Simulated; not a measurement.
**YAs (model cell, started as wurtzite): from the cell to its phonons**

Task: relax YAs (model cell, started as wurtzite), then find its harmonic phonons.

Calculated with an electronic-structure code; DFT PBEsol, scalar-relativistic, plane waves, PAW; PAW set soft_1.

The structure was built from a prototype and need not be the compound's stable phase.

### Step 1. Set-up

Symmetry: P6_3mc, No. 186, hexagonal system. The conventional cell has a = 4.528 Å, b = 4.528 Å, c = 7.395 Å, α = 90.00°, β = 90.00°, γ = 120.00°. Y has 4 As at 2.77 Å nearest. As has 4 Y at 2.77 Å nearest. Farther neighbours are not listed.

Structure file:

```cif
data_structure
_symmetry_space_group_name_H-M 'P 1'
_symmetry_Int_Tables_number 1
_cell_length_a 4.5283
_cell_length_b 4.5283
_cell_length_c 7.3947
_cell_angle_alpha 90.000
_cell_angle_beta 90.000
_cell_angle_gamma 120.000
_cell_volume 131.32
loop_
_atom_site_label
_atom_site_type_symbol
_atom_site_fract_x
_atom_site_fract_y
_atom_site_fract_z
_atom_site_occupancy
Y1 Y 0.33333 0.66667 0.00000 1
Y2 Y 0.66667 0.33333 0.50000 1
As3 As 0.33333 0.66667 0.37500 1
As4 As 0.66667 0.33333 0.87500 1
```

### Step 2. Relaxation, k-mesh 6×6×4, smearing width 0.02 eV

Harmonic phonons are second derivatives at a point where the forces vanish, and they are wanted at zero stress, so atoms and cell are relaxed first.

The input, input.yaml:

```yaml
crystal:
  lattice:
    - [4.52829, 0.0, 0.0]
    - [-2.26415, 3.92161, 0.0]
    - [0.0, 0.0, 7.3947]
  atoms:
    - { symbol: "Y", position: [0.333333, 0.666667, 0.0] }
    - { symbol: "Y", position: [0.666667, 0.333333, 0.5] }
    - { symbol: As, position: [0.333333, 0.666667, 0.375] }
    - { symbol: As, position: [0.666667, 0.333333, 0.875] }
kpoints:
  mp_grid: { grid: [6, 6, 4] }
hamiltonian:
  xc: pbesol
  pseudopotentials: { kind: paw, paw: { folder: soft_1 }, xc_functional: pbe }
scf:
  occupations: { method: gaussian, width: 0.02 }
output:
  forces: true
  stress: true
  eigenvalues: true
relax:
  adjacent_minimum: "off"
  f_tol: 0.005
  max_steps: 80
  cell: { stress_tol: 0.05 }
```

The run is started by

```bash
$ dft run input.yaml --threads 4 --pin off --max-ram 10240MiB --backend cpu --events-out ev --progress --plain --runs-dir out
```

Numbers of over 12 decimals in the logs are rounded to 6 here.

Log:

```text
Warning: the atoms were moved onto the symmetric positions of the space group found under crystal.symmetry.tolerance 1.0e-5 (fractional; no operation is sought that the atoms, as they stand in a round, miss by more than twice it, and no atom is moved by as much as it), and the run uses the moved positions. Before a round's move an operation carried an atom to 4.53e-6 Å from where it should land, the largest such dist [...]
Engine: dft, aarch64-unknown-linux-gnu
Pseudopotentials: kind: paw
Pseudopotential: Y, paw, valence charge 11, recommended cutoff 420 eV (normal), soft_1/Y.paw
Pseudopotential: As, paw, valence charge 15, recommended cutoff 420 eV (normal), soft_1/As.paw
Functional definition: PBEsol
  exchange = pbesol_x
  correlation = pbesol_c
Crystal: 4 atoms, lattice volume = 131.316 Å³
Basis set: ecut = 420 eV, 2539 PW (Γ), exchange–correlation on 64×64×100 points (8 copies of the dense FFT grid, shifted against one another)
Bands: 32, of which v1, the nominal top of the filled ones, is band 26 counted from 1 (25 counted from 0)
Symmetry: 12 space group operations
Space group: P63mc (ITA 186), of the structure as read, at distance tolerance 5.1e-5 Å
k-points: 21 of 144 (time reversal used)
Non-local potential: Y, projectors of the file, l = 0: 3, l = 1: 2, l = 2: 2, l = 3: 1
Non-local potential: As, projectors of the file, l = 0: 2, l = 1: 2, l = 2: 3, l = 3: 1
PAW form: soft (Blöchl's): semilocal exchange-correlation on the pseudo side does not see the compensation charge
PAW frozen core: Y, regenerated for the run's functional, and the local potential with it (the file was generated under x = pbe(κ = 0.804, μ = 0.219515), c = pbe(β = 0.066725))
PAW frozen core: As, regenerated for the run's functional, and the local potential with it (the file was generated under x = pbe(κ = 0.804, μ = 0.219515), c = pbe(β = 0.066725))
PAW one-centre angular grid: Y, 590 points (default); XC on 64 Gauss nodes
PAW one-centre angular grid: As, 590 points (default); XC on 64 Gauss nodes
Initial density: superposition of atomic densities (chi_scale 0.1, normalization cell, long waves kept (reshape's long-wave potential 0.00 eV rms))
Initial wavefunctions: pseudopotential atomic-orbital guess
Functional: x = pbesol(κ = 0.804, μ = 0.123457), c = pbesol(β = 0.046)
SCF iter   1: F=—  HF=-17220.720673 eV  |F-HF|=—  |Δ(HF+E_count)|=         —  Δρ=3.48e-2  dr2=1.56e0  ethr=3.10e-3  ⟨swp⟩=5.5  Hψ=2435  notcnv=0
preconditioner: auto → Resta (q_TF=auto, 2.338 Å⁻¹)  ε∞=5.6  [insulator: Δε(μ)=1.813 eV  Ē_g=6.015 eV  σ=0.020 eV  W_gap=1.00  n_scr=34 (ndim 8)  ℏωp=13.0 eV  f_vac=0.000  D(μ)=0.00/eV (n_scr^D=0)  ε∞_Penn≈5.6]
SCF iter   2: F=—  HF=-17220.408043 eV  |F-HF|=—  |Δ(HF+E_count)|=   3.13e-1  Δρ=2.00e-2  dr2=6.01e-1  ethr=2.99e-3  ⟨swp⟩=2.0  Hψ=934  notcnv=0  defer=32
SCF iter   3: F=—  HF=-17220.272513 eV  |F-HF|=—  |Δ(HF+E_count)|=   1.36e-1  Δρ=3.05e-3  dr2=1.90e-2  ethr=1.16e-3  ⟨swp⟩=2.9  Hψ=1080  notcnv=0  defer=32
SCF iter   4: F=—  HF=-17220.265925 eV  |F-HF|=—  |Δ(HF+E_count)|=   6.59e-3  Δρ=1.92e-3  dr2=6.34e-3  ethr=3.65e-5  ⟨swp⟩=3.0  Hψ=1293  notcnv=0  defer=32
SCF iter   5: F=—  HF=-17220.267312 eV  |F-HF|=—  |Δ(HF+E_count)|=   1.39e-3  Δρ=6.28e-4  dr2=9.19e-4  ethr=1.22e-5  ⟨swp⟩=3.0  Hψ=1145  notcnv=0  defer=32
SCF iter   6: F=—  HF=-17220.267972 eV  |F-HF|=—  |Δ(HF+E_count)|=   6.60e-4  Δρ=1.38e-4  dr2=4.52e-5  ethr=1.77e-6  ⟨swp⟩=2.0  Hψ=795  notcnv=0  defer=32
SCF iter   7: F=—  HF=-17220.268031 eV  |F-HF|=—  |Δ(HF+E_count)|=   5.90e-5  Δρ=2.76e-5  dr2=1.78e-6  ethr=8.68e-8  ⟨swp⟩=2.0  Hψ=1166  notcnv=0  defer=32
SCF iter   8: F=-17220.268033 eV  HF=-17220.268033 eV  |F-HF|=4.34e-8  |Δ(HF+E_count)|=   1.57e-6  Δρ=5.92e-6  dr2=6.90e-8  ethr=1.92e-10  ⟨swp⟩=9.0  Hψ=3581  notcnv=0
SCF 1 converged in 8 iterations: F = -17220.268033 eV  dr2 = 6.90e-8
  greatest PAW one-centre occupation: 0.999 electrons in one spin orbital (limit 2), on the As atom at site 2 (counted from 0), in its partial waves of l = 2
relax step   1: F+E_penalty+E_count = -17220.26803270 eV  Δ(F+E_penalty+E_count) = +0.000e0 eV  max|allowed force component| = 1.607e-1 eV/Å  Δτ_max = 0.0000 Å  P = -0.692 GPa  Ω = 131.316 Å³  (8 SCF iters, dr2 threshold 1.00e-7 eV, accepted)
Crystal: 4 atoms, lattice volume = 127.664 Å³
Basis set: ecut = 420 eV, 2489 PW (Γ), exchange–correlation on 64×64×100 points (8 copies of the dense FFT grid, shifted against one another)
Initial density: handed on by an earlier stage of this run
Initial wavefunctions: those handed on with the density
iter 1 solved again at ethr=5.78e-5 eV; its pass at ethr=3.10e-3 eV (dr2=3.00e-2 eV) is discarded
SCF iter   1: F=—  HF=-17220.389969 eV  |F-HF|=—  |Δ(HF+E_count)|=         —  Δρ=6.55e-3  dr2=3.01e-2  ethr=5.78e-5  ⟨swp⟩=2.2  Hψ=4657  notcnv=0
preconditioner: auto → Resta (q_TF=auto, 2.349 Å⁻¹)  ε∞=5.5  [insulator: Δε(μ)=1.876 eV  Ē_g=6.174 eV  σ=0.020 eV  W_gap=1.00  n_scr=22 (ndim 8)  ℏωp=13.1 eV  f_vac=0.050  D(μ)=0.00/eV (n_scr^D=0)  ε∞_Penn≈5.5]
SCF iter   2: F=—  HF=-17220.384141 eV  |F-HF|=—  |Δ(HF+E_count)|=   5.83e-3  Δρ=3.29e-3  dr2=7.31e-3  ethr=5.78e-5  ⟨swp⟩=3.7  Hψ=1318  notcnv=0
SCF iter   3: F=—  HF=-17220.384015 eV  |F-HF|=—  |Δ(HF+E_count)|=   1.26e-4  Δρ=6.64e-4  dr2=4.68e-4  ethr=1.41e-5  ⟨swp⟩=3.1  Hψ=1388  notcnv=0
SCF iter   4: F=—  HF=-17220.384240 eV  |F-HF|=—  |Δ(HF+E_count)|=   2.25e-4  Δρ=1.61e-4  dr2=6.72e-5  ethr=9.00e-7  ⟨swp⟩=2.0  Hψ=1218  notcnv=0
SCF iter   5: F=—  HF=-17220.384209 eV  |F-HF|=—  |Δ(HF+E_count)|=   3.11e-5  Δρ=7.60e-5  dr2=8.66e-6  ethr=1.29e-7  ⟨swp⟩=2.0  Hψ=1182  notcnv=0
SCF iter   6: F=—  HF=-17220.384214 eV  |F-HF|=—  |Δ(HF+E_count)|=   4.68e-6  Δρ=2.60e-5  dr2=1.11e-6  ethr=1.67e-8  ⟨swp⟩=2.0  Hψ=1194  notcnv=0
SCF iter   7: F=-17220.384214 eV  HF=-17220.384214 eV  |F-HF|=4.56e-8  |Δ(HF+E_count)|=   2.86e-7  Δρ=7.14e-6  dr2=5.77e-8  ethr=7.69e-10  ⟨swp⟩=7.1  Hψ=3346  notcnv=0
SCF 2 converged in 7 iterations: F = -17220.384214 eV  dr2 = 5.77e-8
relax step   2: F+E_penalty+E_count = -17220.38421401 eV  Δ(F+E_penalty+E_count) = -1.162e-1 eV  max|allowed force component| = 1.296e-1 eV/Å  Δτ_max = 0.0681 Å  P = +0.305 GPa  Ω = 127.664 Å³  energy of the carried Pulay correction = +1.970e-4 eV  (7 SCF iters, dr2 threshold 4.00e-7 eV, accepted)
Crystal: 4 atoms, lattice volume = 127.485 Å³
iter 1 solved again at ethr=9.20e-5 eV; its pass at ethr=3.10e-3 eV (dr2=4.78e-2 eV) is discarded
SCF iter   1: F=—  HF=-17220.598470 eV  |F-HF|=—  |Δ(HF+E_count)|=         —  Δρ=7.77e-3  dr2=4.82e-2  ethr=9.20e-5  ⟨swp⟩=2.0  Hψ=4946  notcnv=0
[...]
SCF iter   6: F=—  HF=-17220.588048 eV  |F-HF|=—  |Δ(HF+E_count)|=   6.78e-6  Δρ=3.12e-5  dr2=1.43e-6  ethr=1.88e-8  ⟨swp⟩=2.0  Hψ=1183  notcnv=0
SCF iter   7: F=-17220.588049 eV  HF=-17220.588049 eV  |F-HF|=2.47e-8  |Δ(HF+E_count)|=   5.44e-7  Δρ=7.60e-6  dr2=8.76e-8  ethr=7.69e-10  ⟨swp⟩=8.3  Hψ=3791  notcnv=0
SCF 3 converged in 7 iterations: F = -17220.588049 eV  dr2 = 8.76e-8
  greatest PAW one-centre occupation: 0.999 electrons in one spin orbital (limit 2), on the As atom at site 3 (counted from 0), in its partial waves of l = 2
relax step   3: F+E_penalty+E_count = -17220.58804893 eV  Δ(F+E_penalty+E_count) = -2.038e-1 eV  max|allowed force component| = 3.179e-1 eV/Å  Δτ_max = 0.0811 Å  P = -0.947 GPa  Ω = 127.485 Å³  energy of the carried Pulay correction = +2.069e-4 eV  (7 SCF iters, dr2 threshold 4.00e-7 eV, accepted)
[...]
relax step   4: F+E_penalty+E_count = -17220.88456648 eV  Δ(F+E_penalty+E_count) = -2.965e-1 eV  max|allowed force component| = 4.000e-1 eV/Å  Δτ_max = 0.0936 Å  P = -0.430 GPa  Ω = 122.275 Å³  energy of the carried Pulay correction = +4.982e-4 eV  (8 SCF iters, dr2 threshold 4.00e-7 eV, accepted)
[...]
relax step   5: F+E_penalty+E_count = -17221.25142112 eV  Δ(F+E_penalty+E_count) = -3.669e-1 eV  max|allowed force component| = 4.397e-1 eV/Å  Δτ_max = 0.1002 Å  P = -0.031 GPa  Ω = 117.931 Å³  energy of the carried Pulay correction = +7.505e-4 eV  (8 SCF iters, dr2 threshold 4.00e-7 eV, accepted)
[...]
relax step   6: F+E_penalty+E_count = -17221.43098083 eV  Δ(F+E_penalty+E_count) = -1.796e-1 eV  max|allowed force component| = 2.171e-1 eV/Å  Δτ_max = 0.1463 Å  P = +1.397 GPa  Ω = 114.958 Å³  energy of the carried Pulay correction = +9.282e-4 eV  (7 SCF iters, dr2 threshold 4.00e-7 eV, accepted)
[...]
relax step   7: F+E_penalty+E_count = -17221.41099071 eV  Δ(F+E_penalty+E_count) = +1.999e-2 eV  max|allowed force component| = 3.487e-2 eV/Å  Δτ_max = 0.0351 Å  P = -2.548 GPa  Ω = 121.961 Å³  energy of the carried Pulay correction = +5.162e-4 eV  (8 SCF iters, dr2 threshold 4.00e-7 eV, rejected (line search))
[...]
relax step   8: F+E_penalty+E_count = -17221.45944107 eV  Δ(F+E_penalty+E_count) = -2.846e-2 eV  max|allowed force component| = 4.492e-4 eV/Å  Δτ_max = 0.0271 Å  P = -0.141 GPa  Ω = 117.200 Å³  energy of the carried Pulay correction = +7.938e-4 eV  (10 SCF iters, accepted)
[...]
relax step   9: F+E_penalty+E_count = -17221.45962297 eV  Δ(F+E_penalty+E_count) = -1.819e-4 eV  max|allowed force component| = 4.341e-5 eV/Å  Δτ_max = 0.0001 Å  P = -0.003 GPa  Ω = 116.967 Å³  energy of the carried Pulay correction = +8.077e-4 eV  (4 SCF iters, dr2 threshold 2.00e-7 eV, accepted)
Basis set: ecut = 420 eV, 2293 PW (Γ), exchange–correlation on 72×72×80 points (8 copies of the dense FFT grid, shifted against one another)
Initial wavefunctions: pseudopotential atomic-orbital guess (no wavefunctions were taken with the density)
iter 1 solved again at ethr=6.47e-8 eV; its pass at ethr=3.10e-3 eV (dr2=3.36e-5 eV) is discarded
SCF iter   1: F=—  HF=-17221.460212 eV  |F-HF|=—  |Δ(HF+E_count)|=         —  Δρ=8.91e-5  dr2=1.03e-6  ethr=6.47e-8  ⟨swp⟩=3.3  Hψ=4401  notcnv=0
preconditioner: auto → Resta (q_TF=auto, 2.383 Å⁻¹)  ε∞=5.3  [insulator: Δε(μ)=0.307 eV  Ē_g=6.622 eV  σ=0.020 eV  W_gap=0.50  n_scr=22 (ndim 8)  ℏωp=13.7 eV  f_vac=0.084  D(μ)=0.78/eV (n_scr^D=0)  ε∞_Penn≈5.3]
SCF iter   2: F=—  HF=-17221.460236 eV  |F-HF|=—  |Δ(HF+E_count)|=   2.45e-5  Δρ=4.73e-5  dr2=3.54e-7  ethr=1.98e-9  ⟨swp⟩=2.0  Hψ=1177  notcnv=0
SCF iter   3: F=—  HF=-17221.460239 eV  |F-HF|=—  |Δ(HF+E_count)|=   2.95e-6  Δρ=1.39e-5  dr2=5.23e-8  ethr=6.80e-10  ⟨swp⟩=2.0  Hψ=837  notcnv=0
SCF iter   4: F=—  HF=-17221.460239 eV  |F-HF|=—  |Δ(HF+E_count)|=   2.53e-7  Δρ=1.92e-6  dr2=7.68e-9  ethr=1.01e-10  ⟨swp⟩=2.0  Hψ=1176  notcnv=0
SCF iter   5: F=—  HF=-17221.460239 eV  |F-HF|=—  |Δ(HF+E_count)|=   4.52e-9  Δρ=5.06e-7  dr2=5.35e-10  ethr=1.48e-11  ⟨swp⟩=2.0  Hψ=838  notcnv=0
SCF iter   6: F=-17221.460239 eV  HF=-17221.460239 eV  |F-HF|=0.00e0  |Δ(HF+E_count)|=  3.27e-10  Δρ=8.27e-8  dr2=8.70e-12  ethr=1.00e-12  ⟨swp⟩=3.0  Hψ=2558  notcnv=0
SCF 10 converged in 6 iterations: F = -17221.460239 eV  dr2 = 8.70e-12
relax step  10: F+E_penalty+E_count = -17221.46023927 eV  Δ(F+E_penalty+E_count) = -6.163e-4 eV  max|allowed force component| = 4.280e-5 eV/Å  Δτ_max = 0.0000 Å  P = +0.012 GPa  Ω = 116.967 Å³  stress off target by 2.37e-2 GPa  SCF on the basis re-selected at this cell (its energy is not comparable with the rows above)  (6 SCF iters)
basis re-selected at this cell: Δ(F+E_penalty+E_count) = -6.163e-4 eV, ΔP = +0.014 GPa vs the last step (what re-selecting the basis moved, of the pressure what is left beyond the Pulay correction that the steps carried, after the strain that the cell walked since its last selection, with what the two solves' SCF thresholds leave and, on support functions, any second-order correction that the steps lacked; it is no measure of the basis error at this ecutwfc). The dense FFT grid was sized anew with the basis: this SCF ran on 36×36×40 points, the steps before it on 32×32×50, so part of this shift can come from that change (see relax.cell in the input reference). [rest of the remark cut]
SCF converged after 6 iterations
Free energy (F): -17221.460239 eV
Harris-Foulkes:  -17221.460239 eV  (|F-HF|=0.00e0)
Internal energy: -17221.460083 eV  (E = F + TS)
E sigma→0 (E₀):  -17221.460161 eV
Entropy (-TS):   -0.000157 eV (-0.039 meV/atom)
Fermi energy:    7.951317 eV
--- Per-component energies (eV) ---
  E_band       = -773.897447
  E_kinetic    = 830.486215
  E_local      = -6086.446115  (includes V_loc(G=0)·N_el)
  E_nonlocal   = -729.089830
  E_hartree    = 3037.978988
  E_xc         = -496.830246
  E_vxc        = -560.399140  (∫ρ·V_xc dr)
  E_paw        = -9469.202697  (= ΣΔE_a)
  E_vpaw       = -304.406466  (= ΣTr[D̂ρ^β])
  E_aug_tail   = 0.000029  (compensation charges beyond the density's cutoff)
  E_ewald      = -4310.586835
  E_core_change = 2.230407  (= ΣΔE_core)
  E_smearing   = -0.000157  (= −TS)
  E_closure    = -0.000000  (closes the sum)
  Σ components = -17221.460239   (vs F -17221.460239, Δ=0.00e0)
--- Forces (eV/Å), atoms counted from 1 ---
  atom   1  Y      0.00000000     0.00000000    -0.00004281
  atom   2  Y      0.00000000    -0.00000000    -0.00004281
  atom   3  As    -0.00000000     0.00000000     0.00004279
  atom   4  As     0.00000000    -0.00000000     0.00004279
  max |Σ_I F_I| component: 4.17e-8 eV/Å
--- Stress (GPa, compression-positive) ---
        0.023693       0.000000       0.000000
        0.000000       0.023693       0.000000
        0.000000       0.000000      -0.012671
  P = ⅓ Tr σ = 0.0116 GPa (0.116 kbar)
--- Band table (eV; the first three rows and the last of 21) ---
  k-point 0: bands = [... 22 lower, 5.8862, 6.1923, 6.1923, 8.5782, 9.1379, 9.1379, 9.5712, 10.9442, ... 2 higher]
  k-point 1: bands = [... 22 lower, 5.8236, 6.0009, 6.0009, 6.7823, 9.7759, 9.7759, 9.8622, 11.6438, ... 2 higher]
  k-point 2: bands = [... 22 lower, 5.8033, 5.8033, 5.8033, 5.8033, 10.6429, 10.6429, 11.0839, 11.0839, ... 2 higher]
  k-point 20: bands = [... 22 lower, 5.9692, 5.9692, 6.5252, 6.5252, 9.3524, 9.3524, 11.2683, 11.2683, ... 2 higher]
--- Relaxed structure (9 steps of the walk, 8 accepted, 1 SCFs on fresh bases) ---
  F+E_penalty+E_count = -17221.46023927 eV   max|allowed force component| = 4.280e-5 eV/Å   (the final SCF, on the basis selected at the relaxed cell)
  cell:  # Å, volume = 116.9665 Å³
    - [4.872256, 3.106028527910741e-6, 0]
    - [-2.436130, 4.219496, 1.1221605733979876e-17]
    - [0, 2.1159777306786497e-17, 5.689458]
  atoms:
    - { symbol: Y, position: [0.333333, 0.666667, -0.062499] }
    - { symbol: Y, position: [0.666667, 0.333333, 0.437501] }
    - { symbol: As, position: [0.333333, 0.666667, 0.437499] }
    - { symbol: As, position: [0.666667, 0.333333, 0.937499] }
```

It took 31 s on 4 threads of Arm Neoverse V1, shared host; peak memory 0.5 GiB.

Relaxation path:

```
step  energy less that of the first step (eV)  largest force component (eV/Å)  pressure (GPa)  volume (Å³)
   1                                   0.0000                          0.1607           -0.69       131.32
   2                                  -0.1162                          0.1296            0.30       127.66
   3                                  -0.3200                          0.3179           -0.95       127.48
   4                                  -0.6165                          0.4000           -0.43       122.28
   5                                  -0.9834                          0.4397           -0.03       117.93
   6                                  -1.1629                          0.2171            1.40       114.96
   7                                  -1.1430                          0.0349           -2.55       121.96
   8                                  -1.1914                          0.0004           -0.14       117.20
   9                                  -1.1916                          0.0000            0.00       116.97
 10*                                  -1.1922                          0.0000            0.01       116.97
```

Relaxation steps marked * repeat the geometry before them on a plane-wave basis chosen anew for their cell, so energy and pressure can jump there. Relaxation step 7 was tried and not accepted.

The run keeps the 12 symmetry operations that it works with, so distortions that break them were not tested.

```
     cell as run  before  after   change
           a (Å)   4.528  4.872   +7.6 %
           b (Å)   4.528  4.872   +7.6 %
           c (Å)   7.395  5.689  -23.1 %
volume (Å³/atom)   32.83  29.24  -10.9 %
```

The atoms that moved most (Å, as changes of fractional coordinates times the final cell):

```
atom     dx     dy      dz  length
 As4  0.000  0.000   0.356   0.356
  Y1  0.000  0.000  -0.356   0.356
  Y2  0.000  0.000  -0.356   0.356
 As3  0.000  0.000   0.356   0.356
```

Final coordinates:

```xyz
4
Lattice="4.8723 0.0000 0.0000 -2.4361 4.2195 0.0000 0.0000 0.0000 5.6895" Properties=species:S:1:pos:R:3 pbc="T T T"
Y     0.0000    2.8130   -0.3556
Y     2.4361    1.4065    2.4891
As    0.0000    2.8130    2.4891
As    2.4361    1.4065    5.3339
```

Numbers from this step:

| Property | Result |
| --- | --- |
| pressure | 0.01157 GPa |
| volume per atom | 29.24 Å³ |
| gap on the k-mesh | 0 eV |

In this step the volume went from 32.83 to 29.24 Å³/atom.

### Step 3. Bringing the structure to rest, k-mesh 12×12×8, smearing width 0.1 eV

The relaxation is repeated from its end, on the mesh and smearing that suit the cell and gap now reached.

input.yaml, the sections that differ from step 2:

```yaml
crystal:
  lattice:
    - [4.8722556084, 3.106e-06, 0.0]
    - [-2.4361304941, 4.2194955776, 0.0]
    - [0.0, 0.0, 5.6894577587]
  atoms:
    - { symbol: "Y", position: [0.3333333333, 0.6666666667, -0.0624989946] }
    - { symbol: "Y", position: [0.6666666667, 0.3333333333, 0.4375010054] }
    - { symbol: As, position: [0.3333333333, 0.6666666667, 0.4374989946] }
    - { symbol: As, position: [0.6666666667, 0.3333333333, 0.9374989946] }
kpoints:
  mp_grid: { grid: [12, 12, 8] }
scf:
  occupations: { method: gaussian, width: 0.1 }
# hamiltonian, output, relax: as in step 2
```

Log:

```text
[...]
Crystal: 4 atoms, lattice volume = 116.967 Å³
Basis set: ecut = 420 eV, 2293 PW (Γ), exchange–correlation on 72×72×80 points (8 copies of the dense FFT grid, shifted against one another)
Bands: 32, of which v1, the nominal top of the filled ones, is band 26 counted from 1 (25 counted from 0)
Symmetry: 24 space group operations
[...]
--- Relaxed structure (3 steps of the walk, 3 accepted, 1 SCFs on fresh bases) ---
[...]
cell:  # Å, volume = 116.9133 Å³
    - [4.872941, 3.1064511816606515e-6, 0]
    - [-2.436473, 4.220089, 0]
    - [0, 0, 5.685271]
  atoms:
    - { symbol: Y, position: [0.333333, 0.666667, -0.062500] }
    - { symbol: Y, position: [0.666667, 0.333333, 0.437500] }
    - { symbol: As, position: [0.333333, 0.666667, 0.437500] }
    - { symbol: As, position: [0.666667, 0.333333, 0.937500] }
[key lines of the parts left out:]
SCF converged after 5 iterations
Free energy (F): -17221.467479 eV
Fermi energy:    8.043191 eV
P = ⅓ Tr σ = -0.0001 GPa (-0.001 kbar)
```

It took 24 s on 4 threads; peak memory 0.67 GiB.

Little changed from the start: no atom moved by 0.005 Å and no cell edge by 0.1 %.

This step gave:

| Item | Value |
| --- | --- |
| pressure | -1.35e-4 GPa |
| volume per atom | 29.23 Å³ |

In this step the volume went from 29.24 to 29.23 Å³/atom.

(Part 1 of 3 ends here.)

[Logs are printed without paths, hosts, clocks, repeated set-up lines and the standing remarks that a program may print on its own settings, such as how far it seeks lower states.]

[Hosts, paths, dates, database ids (printed as entryN), source tags and the programs' standing remarks are cut or masked in the printed files.]
